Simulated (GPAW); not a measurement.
# 2H-MoSTe monolayer: dipole along the normal against field, fitted and tested on a withheld row

System: 2H-MoSTe monolayer, 1 Te, 1 Mo and 1 S in the cell. Cell as run: a = 3.363, b = 3.363, c = 19.373 Å, angles 90.0, 90.0, 120.0°, 3 atoms. From the study “2H-MoSTe monolayer in an electric field”.

Method: GPAW, PAW setups; layer in a repeated cell with vacuum, relaxation of atoms and in-plane cell; induced dipole against applied field (GPAW 26.7.0). Settings shared by all rows: cutoff 400 eV. The levels nearest the Fermi level on the mesh lie 1.01 eV apart, so the slab is gapped there: the smearing puts the Fermi level inside the gap, and from either face the ionisation energy is the work function plus 0.50 eV. Both are Kohn-Sham levels on the mesh, and semilocal gaps are too small, so the affinity tends to come out too large and the ionisation energy too small. The relaxation of atoms and cell ran in a fully periodic cell without the dipole layer, so the atoms of this polar layer felt a small spurious field. The layer's cell and atoms come from the relaxation; spin-orbit coupling and temperature are left out.

The table, with one value held back:

| field (V/Å) | dipole along the normal (e·Å) |
| --- | --- |
| -0.2 | -0.1407 |
| -0.1 | -0.1099 |
| -0.05 | -0.0945 |
| 0 | ? |
| 0.05 | -0.0637 |
| 0.1 | -0.0483 |
| 0.2 | -0.0174 |
| 0.3 | 0.0135 |

**Question.** What dipole along the normal should the row at field = 0 V/Å hold? Fit a suitable law to the other rows.

**Law.** In a weak field the induced dipole is proportional to the field, so the points should lie on a straight line whose intercept is the permanent dipole. In symbols, p = c0 + c1 F, with dipole along the normal in e·Å.

**Fit.** Least squares on 7 rows: the means are 0.0428571 for F and -0.0658571 for the value; the sums about the means are Sxx = 0.182143 and Sxy = 0.0561671. So c1 = Sxy/Sxx = 0.308369 and c0 = -0.0658571 − c1 × 0.0428571 = -0.079073.

| field (V/Å) | computed | fit | computed − fit |
| --- | --- | --- | --- |
| -0.2 | -0.1407 | -0.14075 | 0.00005 |
| -0.1 | -0.1099 | -0.10991 | 0.00001 |
| -0.05 | -0.0945 | -0.09449 | -0.00001 |
| 0.05 | -0.0637 | -0.06365 | -0.00005 |
| 0.1 | -0.0483 | -0.04824 | -0.00006 |
| 0.2 | -0.0174 | -0.01740 | 0.00000 |
| 0.3 | 0.0135 | 0.01344 | 0.00006 |

The slope, 0.308 e Å²/V, is the response of the cell; times 14.40 eV Å it is a polarisability volume α of 4.44 Å³. Over the cell's area of 9.792 Å², 4πα/A = 5.7 Å, which in a slab model is d (1 − 1/ε).

**Prediction.** At field = 0 V/Å the law predicts -0.07907 e·Å. The computed value is -0.0794 e·Å, 0.00033 below the prediction (0.4 % of it). The row lies between fitted rows, so this is an interpolation. The miss is 7.8 times the rms residual of the fit, 0.00004.

Wall times in the study that this comes from, which may hold more runs than are used here (GPAW, whole script, PBE, TeMoS, 3 atoms, k-mesh 9×9, cutoff 400 eV): 8 runs, 16 to 46 s each, on 1 thread of Arm Neoverse V1, shared host.

[Hosts, paths, dates, database ids (printed as entryN), source tags and the programs' standing remarks are cut or masked in the printed files.]
